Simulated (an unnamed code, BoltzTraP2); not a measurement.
**BeH2 (invented, CdI2 type): band edges, effective masses and transport**

How do electrons and holes move in BeH2 (invented, CdI2 type)? Find the band edges, their curvature and the transport coefficients against doping.

Program: the unnamed code. Level of theory: DFT PBEsol, scalar-relativistic, plane waves, PAW. Results are calculated unless marked as measured.

### Step 1. The structure

It takes space group P-3m1 (No. 164, trigonal). Conventional cell: a = 2.616 Å, b = 2.616 Å, c = 5.036 Å, α = 90.00°, β = 90.00°, γ = 120.00°. Nearest to Be lie 6 H at 1.85 Å. Nearest to H lie 3 Be at 1.85 Å. Farther neighbours are not listed.

### Step 2. A first look on a coarse mesh

A coarse mesh with broad smearing shows cheaply whether there is a gap and how far the cell is from rest. The later settings follow from it.

The input, input.yaml:

```yaml
crystal:
  lattice:
    - [2.616299, 0.0, 0.0]
    - [-1.30815, 2.265781, 0.0]
    - [0.0, 0.0, 5.0362]
  atoms:
    - { symbol: Be, position: [0.0, 0.0, 0.0] }
    - { symbol: H, position: [0.333333, 0.666667, 0.212084] }
    - { symbol: H, position: [0.666667, 0.333333, 0.787916] }
kpoints:
  mp_grid: { grid: [9, 9, 4] }
hamiltonian:
  xc: pbesol
scf:
  occupations: { method: gaussian, width: 0.1 }
output:
  forces: true
  stress: true
  eigenvalues: true
```

Run with:

```
> dft run input.yaml --threads 2 --pin off --max-ram 5120MiB --backend cpu --events-out ev --progress --plain --runs-dir out
```

Numbers of over 12 decimals in the logs are rounded to 6 here.

What it wrote:

```text
Warning: the atoms were moved onto the symmetric positions of the space group found under crystal.symmetry.tolerance 1.0e-5 (fractional; no operation is sought that the atoms, as they stand in a round, miss by more than twice it, and no atom is moved by as much as it), and the run uses the moved positions. Before a round's move an operation carried an atom to 2.62e-6 Å from where it should land, the largest such dist [...]
Engine: dft, aarch64-unknown-linux-gnu
Pseudopotentials: kind: paw
Pseudopotential: Be, paw, valence charge 2, recommended cutoff 420 eV (normal), Be.paw
Pseudopotential: H, paw, valence charge 1, recommended cutoff 420 eV (normal), H.paw
Functional definition: PBEsol
  exchange = pbesol_x
  correlation = pbesol_c
Crystal: 3 atoms, lattice volume = 29.854 Å³
Basis set: ecut = 420 eV, 623 PW (Γ), exchange–correlation on 36×36×72 points (8 copies of the dense FFT grid, shifted against one another)
Bands: 6, of which v1, the nominal top of the filled ones, is band 2 counted from 1 (1 counted from 0)
Symmetry: 12 space group operations
Space group: P-3m1 (ITA 164), of the structure as read, at distance tolerance 3.1e-5 Å
k-points: 43 of 324
Non-local potential: Be, projectors of the file, l = 0: 2, l = 1: 2, l = 2: 1
Non-local potential: H, projectors of the file, l = 0: 2, l = 1: 1
PAW form: soft (Blöchl's): semilocal exchange-correlation on the pseudo side does not see the compensation charge
PAW frozen core: Be, regenerated for the run's functional, and the local potential with it (the file was generated under x = pbe(κ = 0.804, μ = 0.219515), c = pbe(β = 0.066725))
PAW one-centre angular grid: Be, 110 points (default); XC on 64 Gauss nodes
PAW one-centre angular grid: H, 110 points (default); XC on 64 Gauss nodes
Initial density: superposition of atomic densities (neutral atoms: chi_scale 0, normalization atom), corrected by the library's trained network
Initial wavefunctions: pseudopotential atomic-orbital guess
Functional: x = pbesol(κ = 0.804, μ = 0.123457), c = pbesol(β = 0.046)
SCF iter   1: F=—  HF=-120.831989 eV  |F-HF|=—  |Δ(HF+E_count)|=         —  Δρ=3.46e-3  dr2=3.10e-3  ethr=1.77e-3  ⟨swp⟩=5.3  Hψ=2395  notcnv=0
preconditioner: auto → none  [insulator: Δε(μ)=3.751 eV  Ē_g=10.920 eV  σ=0.100 eV  W_gap=1.00  n_scr=2 (ndim 8)  ℏωp=13.6 eV  f_vac=0.005  D(μ)=0.00/eV (n_scr^D=0)  ε∞_Penn≈2.5]
SCF iter   2: F=—  HF=-120.831580 eV  |F-HF|=—  |Δ(HF+E_count)|=   4.10e-4  Δρ=1.59e-3  dr2=5.29e-4  ethr=7.75e-5  ⟨swp⟩=1.2  Hψ=611  notcnv=0
SCF iter   3: F=—  HF=-120.831586 eV  |F-HF|=—  |Δ(HF+E_count)|=   6.49e-6  Δρ=2.17e-4  dr2=2.99e-5  ethr=1.32e-5  ⟨swp⟩=2.0  Hψ=345  notcnv=0
SCF iter   4: F=—  HF=-120.831550 eV  |F-HF|=—  |Δ(HF+E_count)|=   3.57e-5  Δρ=8.37e-5  dr2=1.27e-6  ethr=7.47e-7  ⟨swp⟩=1.8  Hψ=300  notcnv=0
SCF iter   5: F=—  HF=-120.831552 eV  |F-HF|=—  |Δ(HF+E_count)|=   1.38e-6  Δρ=1.91e-5  dr2=1.52e-7  ethr=3.17e-8  ⟨swp⟩=2.5  Hψ=328  notcnv=0
SCF iter   6: F=-120.831552 eV  HF=-120.831552 eV  |F-HF|=4.10e-10  |Δ(HF+E_count)|=   5.08e-8  Δρ=1.45e-6  dr2=8.89e-10  ethr=2.50e-9  ⟨swp⟩=4.6  Hψ=1036  notcnv=0
SCF 1 converged in 6 iterations: F = -120.831552 eV  dr2 = 8.89e-10
  greatest PAW one-centre occupation: 0.300 electrons in one spin orbital (limit 2), on the H atom at site 2 (counted from 0), in its partial waves of l = 0
SCF converged after 6 iterations
Free energy (F): -120.831552 eV
Harris-Foulkes:  -120.831552 eV  (|F-HF|=4.10e-10)
Internal energy: -120.831552 eV  (E = F + TS)
E sigma→0 (E₀):  -120.831552 eV
Fermi energy:    0.428864 eV
--- Per-component energies (eV) ---
  E_band       = -16.330232
  E_kinetic    = 40.134773
  E_local      = -48.912286  (includes V_loc(G=0)·N_el)
  E_nonlocal   = 6.012504
  E_hartree    = 14.206250
  E_xc         = -34.279451
  E_vxc        = -39.949373  (∫ρ·V_xc dr)
  E_paw        = -57.649415  (= ΣΔE_a)
  E_vpaw       = -2.026224  (= ΣTr[D̂ρ^β])
  E_aug_tail   = -0.002100  (compensation charges beyond the density's cutoff)
  E_ewald      = -40.351359
  E_core_change = 0.009531  (= ΣΔE_core)
  E_smearing   = -0.000000  (= −TS)
  E_closure    = -0.000000  (closes the sum)
  Σ components = -120.831552   (vs F -120.831552, Δ=0.00e0)
--- Forces (eV/Å), atoms counted from 1 ---
  atom   1  Be     0.00000000     0.00000000     0.00000000
  atom   2  H      0.00000000    -0.00000000    -1.22118111
  atom   3  H     -0.00000000     0.00000000     1.22118111
  max |Σ_I F_I| component: 5.78e-19 eV/Å
--- Stress (GPa, compression-positive) ---
      -17.786750      -0.000000      -0.000000
       -0.000000     -17.786750      -0.000000
        0.000000      -0.000000     -14.490162
  P = ⅓ Tr σ = -16.6879 GPa (-166.879 kbar)
--- Band table (eV; the first three rows and the last of 43) ---
  k-point 0: bands = ["-8.6905", "-4.5117", "2.7953", "12.6046", "12.6046", "13.7541"]
  k-point 1: bands = ["-8.5862", "-4.8965", "3.9922", "10.6639", "12.6110", "12.6110"]
  k-point 2: bands = ["-8.4678", "-5.2575", "6.8818", "6.9155", "12.6173", "12.6173"]
  k-point 42: bands = ["-2.3535", "-2.3535", "3.8121", "4.9869", "4.9869", "5.1083"]
```

Elapsed: 0.36 s, on 2 threads of Arm Neoverse V2, shared host; peak memory 0.24 GiB.

A gap read on the k-mesh alone can miss the band edges.

Numbers from this step:

```
free energy                         : -120.8316 eV
pressure                            : -16.69 GPa
energy per atom                     : -40.28 eV
volume per atom                     : 9.951 Å³
VBM k                               : 0.1111, 0.3333, 0
CBM k                               : 0, 0.4444, -0.5
gap on the ground-state mesh        : 3.771 eV
direct gap on the ground-state mesh : 3.884 eV
```

Force by atom:

| atom | x (eV/Å) | y (eV/Å) | z (eV/Å) | size |
| --- | --- | --- | --- | --- |
| Be1 | 0.00 | 0.00 | 0.00 | 0.00 |
| H2 | 0.00 | 0.00 | -1.22 | 1.22 |
| H3 | 0.00 | 0.00 | 1.22 | 1.22 |

The cell starts stretched (-16.7 GPa), and the mesh shows a gap of 3.77 eV.

### Step 3. Rough relaxation

The start is far from rest, so a rough relaxation on the coarse mesh comes first.

Edit input.yaml of step 2 so:

```diff
@@ -19 +19,6 @@
   eigenvalues: true
+relax:
+  adjacent_minimum: "off"
+  f_tol: 0.05
+  max_steps: 80
+  cell: { stress_tol: 0.5 }
```

What it wrote:

```text
[...]
Crystal: 3 atoms, lattice volume = 29.854 Å³
Basis set: ecut = 420 eV, 623 PW (Γ), exchange–correlation on 36×36×72 points (8 copies of the dense FFT grid, shifted against one another)
Bands: 6, of which v1, the nominal top of the filled ones, is band 2 counted from 1 (1 counted from 0)
Symmetry: 12 space group operations
[...]
k-points: 43 of 324
[...]
SCF iter   1: F=—  HF=-120.831989 eV  |F-HF|=—  |Δ(HF+E_count)|=         —  Δρ=3.46e-3  dr2=3.10e-3  ethr=1.77e-3  ⟨swp⟩=5.3  Hψ=2395  notcnv=0
[...]
SCF iter   6: F=-120.831552 eV  HF=-120.831552 eV  |F-HF|=4.10e-10  |Δ(HF+E_count)|=   5.08e-8  Δρ=1.45e-6  dr2=8.88e-10  ethr=2.50e-9  ⟨swp⟩=4.6  Hψ=1037  notcnv=0
SCF 1 converged in 6 iterations: F = -120.831552 eV  dr2 = 8.88e-10
[...]
relax step   1: F+E_penalty+E_count = -120.83155170 eV  Δ(F+E_penalty+E_count) = +0.000e0 eV  max|allowed force component| = 1.221e0 eV/Å  Δτ_max = 0.0000 Å  P = -16.688 GPa  Ω = 29.854 Å³  (6 SCF iters, dr2 threshold 1.00e-7 eV, accepted)
Crystal: 3 atoms, lattice volume = 26.162 Å³
Basis set: ecut = 420 eV, 491 PW (Γ), exchange–correlation on 36×36×72 points (8 copies of the dense FFT grid, shifted against one another)
[...]
SCF iter   1: F=—  HF=-121.466528 eV  |F-HF|=—  |Δ(HF+E_count)|=         —  Δρ=2.01e-2  dr2=1.58e-1  ethr=3.10e-3  ⟨swp⟩=5.0  Hψ=2249  notcnv=0
[...]
SCF iter   6: F=-121.404562 eV  HF=-121.404562 eV  |F-HF|=5.00e-10  |Δ(HF+E_count)|=   2.85e-8  Δρ=1.53e-6  dr2=6.35e-10  ethr=2.55e-9  ⟨swp⟩=2.1  Hψ=791  notcnv=0
SCF 2 converged in 6 iterations: F = -121.404562 eV  dr2 = 6.35e-10
[...]
relax step   2: F+E_penalty+E_count = -121.40456192 eV  Δ(F+E_penalty+E_count) = -5.730e-1 eV  max|allowed force component| = 1.580e-1 eV/Å  Δτ_max = 0.1762 Å  P = -8.580 GPa  Ω = 26.162 Å³  energy of the carried Pulay correction = +2.518e-3 eV  (6 SCF iters, dr2 threshold 3.00e-7 eV, accepted)
Crystal: 3 atoms, lattice volume = 23.516 Å³
Basis set: ecut = 420 eV, 449 PW (Γ), exchange–correlation on 36×36×72 points (8 copies of the dense FFT grid, shifted against one another)
iter 1 solved again at ethr=1.18e-3 eV; its pass at ethr=3.10e-3 eV (dr2=4.72e-2 eV) is discarded
[...]
SCF iter   5: F=-121.538252 eV  HF=-121.538252 eV  |F-HF|=7.43e-10  |Δ(HF+E_count)|=   7.11e-7  Δρ=9.29e-6  dr2=1.08e-8  ethr=7.50e-9  ⟨swp⟩=6.2  Hψ=1449  notcnv=0
SCF 3 converged in 5 iterations: F = -121.538252 eV  dr2 = 1.08e-8
[...]
relax step   3: F+E_penalty+E_count = -121.53825243 eV  Δ(F+E_penalty+E_count) = -1.337e-1 eV  max|allowed force component| = 9.415e-2 eV/Å  Δτ_max = 0.0082 Å  P = -2.109 GPa  Ω = 23.516 Å³  energy of the carried Pulay correction = +4.538e-3 eV  (5 SCF iters, dr2 threshold 3.00e-7 eV, accepted)
[...]
relax step   4: F+E_penalty+E_count = -121.55266781 eV  Δ(F+E_penalty+E_count) = -1.442e-2 eV  max|allowed force component| = 2.823e-2 eV/Å  Δτ_max = 0.0408 Å  P = +0.505 GPa  Ω = 22.110 Å³  energy of the carried Pulay correction = +5.696e-3 eV  (5 SCF iters, dr2 threshold 3.00e-7 eV, accepted)
[...]
relax step   5: F+E_penalty+E_count = -121.55372583 eV  Δ(F+E_penalty+E_count) = -1.058e-3 eV  max|allowed force component| = 1.151e-3 eV/Å  Δτ_max = 0.0047 Å  P = -0.128 GPa  Ω = 22.310 Å³  energy of the carried Pulay correction = +5.527e-3 eV  (4 SCF iters, dr2 threshold 3.00e-7 eV, accepted)
Basis set: ecut = 420 eV, 413 PW (Γ), exchange–correlation on 32×32×72 points (8 copies of the dense FFT grid, shifted against one another)
[...]
SCF iter   4: F=-121.550615 eV  HF=-121.550615 eV  |F-HF|=2.08e-10  |Δ(HF+E_count)|=   4.19e-9  Δρ=1.49e-6  dr2=2.17e-10  ethr=7.50e-11  ⟨swp⟩=4.7  Hψ=797  notcnv=0
SCF 6 converged in 4 iterations: F = -121.550615 eV  dr2 = 2.17e-10
relax step   6: F+E_penalty+E_count = -121.55061535 eV  Δ(F+E_penalty+E_count) = +3.110e-3 eV  max|allowed force component| = 2.666e-3 eV/Å  Δτ_max = 0.0000 Å  P = -0.218 GPa  Ω = 22.310 Å³  stress off target by 3.64e-1 GPa  SCF on the basis re-selected at this cell (its energy is not comparable with the rows above)  (4 SCF iters)
basis re-selected at this cell: Δ(F+E_penalty+E_count) = +3.110e-3 eV, ΔP = -0.090 GPa vs the last step (what re-selecting the basis moved, of the pressure what is left beyond the Pulay correction that the steps carried, after the strain that the cell walked since its last selection, with what the two solves' SCF thresholds leave and, on support functions, any second-order correction that the steps lacked; it is no measure of the basis error at this ecutwfc). The dense FFT grid was sized anew with the basis: this SCF ran on 16×16×36 points, the steps before it on 18×18×36, so part of this shift can come from that change (see relax.cell in the input reference). [rest of the remark cut]
SCF converged after 4 iterations
Free energy (F): -121.550615 eV
[...]
Internal energy: -121.550615 eV  (E = F + TS)
E sigma→0 (E₀):  -121.550615 eV
Fermi energy:    1.984099 eV
[...]
--- Forces (eV/Å), atoms counted from 1 ---
  atom   1  Be     0.00000000    -0.00000000     0.00000000
  atom   2  H      0.00000000     0.00000000     0.00266587
  atom   3  H     -0.00000000    -0.00000000    -0.00266587
  max |Σ_I F_I| component: 1.64e-32 eV/Å
--- Stress (GPa, compression-positive) ---
       -0.144562      -0.000000      -0.000000
        0.000000      -0.144562       0.000000
       -0.000000       0.000000      -0.363990
  P = ⅓ Tr σ = -0.2177 GPa (-2.177 kbar)
--- Band table (eV; the first three rows and the last of 43) ---
[...]
--- Relaxed structure (5 steps of the walk, 5 accepted, 1 SCFs on fresh bases) ---
  F+E_penalty+E_count = -121.55061535 eV   max|allowed force component| = 2.666e-3 eV/Å   (the final SCF, on the basis selected at the relaxed cell)
  cell:  # Å, volume = 22.3099 Å³
    - [2.313317, 2.5524500064084875e-7, 0]
    - [-1.156659, 2.003391, 0]
    - [0, 0, 4.813891]
  atoms:
    - { symbol: Be, position: [0, 0, -3.6741426228279144e-18] }
    - { symbol: H, position: [0.333333, 0.666667, 0.182654] }
    - { symbol: H, position: [0.666667, 0.333333, 0.817346] }
```

Elapsed: 2.1 s, on 2 threads; peak memory 0.26 GiB; 3.8 s of CPU time.

The steps of the relaxation:

| step | energy less that of the first step (eV) | largest force component (eV/Å) | pressure (GPa) | volume (Å³) |
| --- | --- | --- | --- | --- |
| 1 | 0.0000 | 1.2212 | -16.69 | 29.85 |
| 2 | -0.5730 | 0.1580 | -8.58 | 26.16 |
| 3 | -0.7067 | 0.0941 | -2.11 | 23.52 |
| 4 | -0.7211 | 0.0282 | 0.51 | 22.11 |
| 5 | -0.7222 | 0.0012 | -0.13 | 22.31 |
| 6* | -0.7191 | 0.0027 | -0.22 | 22.31 |

Relaxation steps marked * repeat the geometry before them on a plane-wave basis chosen anew for their cell, so energy and pressure can jump there.

The run keeps the 12 symmetry operations that it works with, so distortions that break them were not tested.

| conventional cell, symmetrised | before | after | change |
| --- | --- | --- | --- |
| a (Å) | 2.616 | 2.313 | -11.6 % |
| b (Å) | 2.616 | 2.313 | -11.6 % |
| c (Å) | 5.036 | 4.814 | -4.4 % |
| volume (Å³/atom) | 9.95 | 7.44 | -25.3 % |

The atoms that moved most (Å, as changes of fractional coordinates times the final cell):

| atom | dx | dy | dz | length |
| --- | --- | --- | --- | --- |
| H2 | 0.000 | 0.000 | -0.142 | 0.142 |
| H3 | 0.000 | 0.000 | 0.142 | 0.142 |

The relaxed structure:

```cif
data_structure
_symmetry_space_group_name_H-M 'P 1'
_symmetry_Int_Tables_number 1
_cell_length_a 2.3133
_cell_length_b 2.3133
_cell_length_c 4.8139
_cell_angle_alpha 90.000
_cell_angle_beta 90.000
_cell_angle_gamma 120.000
_cell_volume 22.31
loop_
_atom_site_label
_atom_site_type_symbol
_atom_site_fract_x
_atom_site_fract_y
_atom_site_fract_z
_atom_site_occupancy
Be1 Be 0.00000 0.00000 0.00000 1
H2 H 0.33333 0.66667 0.18265 1
H3 H 0.66667 0.33333 0.81735 1
```

This step gave:

```
free energy                         : -121.5506 eV
pressure                            : -0.2177 GPa
energy per atom                     : -40.52 eV
volume per atom                     : 7.437 Å³
VBM k                               : 0, 0.4444, -0.25
CBM k                               : 0, 0, 0
gap on the ground-state mesh        : 4.483 eV
direct gap on the ground-state mesh : 4.520 eV
```

The relaxation ends with a largest force component of 0.0027 eV/Å and a pressure of -0.22 GPa.

### Step 4. Relaxation

Band edges move by tens of meV for each per cent of volume, so cell and ions are relaxed before anything is read from the bands.

The input, input.yaml:

```yaml
crystal:
  lattice:
    - [2.3133172947, 2.552e-07, 0.0]
    - [-1.1566588684, 2.0033914166, 0.0]
    - [0.0, 0.0, 4.8138911257]
  atoms:
    - { symbol: Be, position: [0.0, 0.0, 0.0] }
    - { symbol: H, position: [0.3333333333, 0.6666666667, 0.1826538015] }
    - { symbol: H, position: [0.6666666667, 0.3333333333, 0.8173461985] }
kpoints:
  mp_grid: { grid: [12, 12, 6] }
hamiltonian:
  xc: pbesol
scf:
  occupations: { method: gaussian, width: 0.02 }
output:
  forces: true
  stress: true
  eigenvalues: true
relax:
  adjacent_minimum: "off"
  f_tol: 0.005
  max_steps: 80
  cell: { stress_tol: 0.05 }
```

What it wrote:

```text
[...]
Crystal: 3 atoms, lattice volume = 22.310 Å³
Basis set: ecut = 420 eV, 413 PW (Γ), exchange–correlation on 32×32×72 points (8 copies of the dense FFT grid, shifted against one another)
Bands: 6, of which v1, the nominal top of the filled ones, is band 2 counted from 1 (1 counted from 0)
Symmetry: 12 space group operations
[...]
k-points: 100 of 864
[...]
--- Band table (eV; the first three rows and the last of 100) ---
[...]
--- Relaxed structure (11 steps of the walk, 11 accepted, 2 SCFs on fresh bases) ---
[...]
cell:  # Å, volume = 18.9830 Å³
    - [2.310245, 2.5488435337647897e-7, 0]
    - [-1.155123, 2.000731, 0]
    - [0, 0, 4.106939]
  atoms:
    - { symbol: Be, position: [0, 0, 0] }
    - { symbol: H, position: [0.333333, 0.666667, 0.214818] }
    - { symbol: H, position: [0.666667, 0.333333, 0.785182] }
[key lines of the parts left out:]
SCF converged after 4 iterations
Free energy (F): -121.559715 eV
Fermi energy:    3.029084 eV
P = ⅓ Tr σ = -0.0128 GPa (-0.128 kbar)
```

It took 6.8 s on 2 threads; peak memory 0.28 GiB; 13 s of CPU time.

The steps of the relaxation:

| step | energy less that of the first step (eV) | largest force component (eV/Å) | pressure (GPa) | volume (Å³) |
| --- | --- | --- | --- | --- |
| 1 | 0.0000 | 0.0019 | -0.20 | 22.31 |
| 2 | -0.0006 | 0.0012 | -0.16 | 22.13 |
| 3 | -0.0049 | 0.0308 | 0.16 | 21.01 |
| 4 | -0.0089 | 0.0605 | 0.49 | 19.94 |
| 5 | -0.0117 | 0.0118 | -0.18 | 18.92 |
| 6 | -0.0111 | 0.0264 | -0.30 | 19.41 |
| 7 | -0.0116 | 0.0065 | 0.03 | 19.23 |
| 8 | -0.0116 | 0.0005 | -0.01 | 19.19 |
| 9 | -0.0117 | 0.0001 | 0.00 | 19.16 |
| 10* | -0.0097 | 0.0010 | -0.09 | 19.16 |
| 11 | -0.0102 | 0.0006 | 0.01 | 18.94 |
| 12 | -0.0101 | 0.0000 | -0.01 | 18.98 |
| 13* | -0.0098 | 0.0001 | -0.01 | 18.98 |

Relaxation steps marked * repeat the geometry before them on a plane-wave basis chosen anew for their cell, so energy and pressure can jump there.

Forces are held to the 12 operations that the run works with; a distortion that breaks them can't arise in this run.

| cell as run | before | after | change |
| --- | --- | --- | --- |
| a (Å) | 2.313 | 2.310 | -0.1 % |
| b (Å) | 2.313 | 2.310 | -0.1 % |
| c (Å) | 4.814 | 4.107 | -14.7 % |
| volume (Å³/atom) | 7.44 | 6.33 | -14.9 % |

The atoms that moved most (Å, as changes of fractional coordinates times the final cell):

| atom | dx | dy | dz | length |
| --- | --- | --- | --- | --- |
| H2 | 0.000 | 0.000 | 0.132 | 0.132 |
| H3 | 0.000 | 0.000 | -0.132 | 0.132 |

Final coordinates:

```xyz
3
Lattice="2.3102 0.0000 0.0000 -1.1551 2.0007 0.0000 0.0000 0.0000 4.1069" Properties=species:S:1:pos:R:3 pbc="T T T"
Be    0.0000    0.0000    0.0000
H     0.0000    1.3338    0.8822
H     1.1551    0.6669    3.2247
```

This step gave:

```
free energy                         : -121.5597 eV
pressure                            : -0.01284 GPa
volume per atom                     : 6.328 Å³
VBM k                               : 0.25, 0.25, 0
CBM k                               : 0, 0.4167, -0.3333
gap on the ground-state mesh        : 3.819 eV
direct gap on the ground-state mesh : 4.197 eV
```

The relaxation ends with a largest force component of 6.2e-5 eV/Å and a pressure of -0.01 GPa.

### Step 5. Relaxing the structure

This relaxation starts from the cell in which the run before ended, with a plane-wave basis chosen for that cell.

input.yaml, the sections that differ from step 4:

```yaml
crystal:
  lattice:
    - [2.3102453253, 2.549e-07, 0.0]
    - [-1.1551228834, 2.0007310132, 0.0]
    - [0.0, 0.0, 4.1069393568]
  atoms:
    - { symbol: Be, position: [0.0, 0.0, 0.0] }
    - { symbol: H, position: [0.3333333333, 0.6666666667, 0.2148181064] }
    - { symbol: H, position: [0.6666666667, 0.3333333333, 0.7851818936] }
# kpoints, hamiltonian, scf, output, relax: as in step 4
```

What it wrote:

```text
[...]
Crystal: 3 atoms, lattice volume = 18.983 Å³
Basis set: ecut = 420 eV, 373 PW (Γ), exchange–correlation on 32×32×60 points (8 copies of the dense FFT grid, shifted against one another)
Bands: 6, of which v1, the nominal top of the filled ones, is band 2 counted from 1 (1 counted from 0)
Symmetry: 12 space group operations
[...]
k-points: 100 of 864
[...]
--- Relaxed structure (1 steps of the walk, 1 accepted, 1 SCFs on fresh bases) ---
[...]
cell:  # Å, volume = 18.9830 Å³
    - [2.310245, 2.549000720249746e-7, 0.0]
    - [-1.155123, 2.000731, 0.0]
    - [0.0, 0.0, 4.1069393568]
  atoms:
    - { symbol: Be, position: [0.0, 0.0, 0.0] }
    - { symbol: H, position: [0.333333, 0.666667, 0.214818] }
    - { symbol: H, position: [0.666667, 0.333333, 0.785182] }
[key lines of the parts left out:]
SCF converged after 3 iterations
Free energy (F): -121.559715 eV
Fermi energy:    3.029085 eV
P = ⅓ Tr σ = -0.0128 GPa (-0.128 kbar)
```

It took 1 s on 2 threads; peak memory 0.27 GiB; 1.9 s of CPU time.

Little changed from the start: no atom moved by 0.005 Å and no cell edge by 0.1 %.

This step gave:

```yaml
pressure: -0.01285 GPa
```

(Part 1 of 3 ends here.)

[Launcher and loader lines and one remark on files are left out of these logs.]

[Logs are printed without paths, hosts, clocks, repeated set-up lines and the standing remarks that a program may print on its own settings, such as how far it seeks lower states.]

[Hosts, paths, dates, database ids (printed as entryN), source tags and the programs' standing remarks are cut or masked in the printed files.]
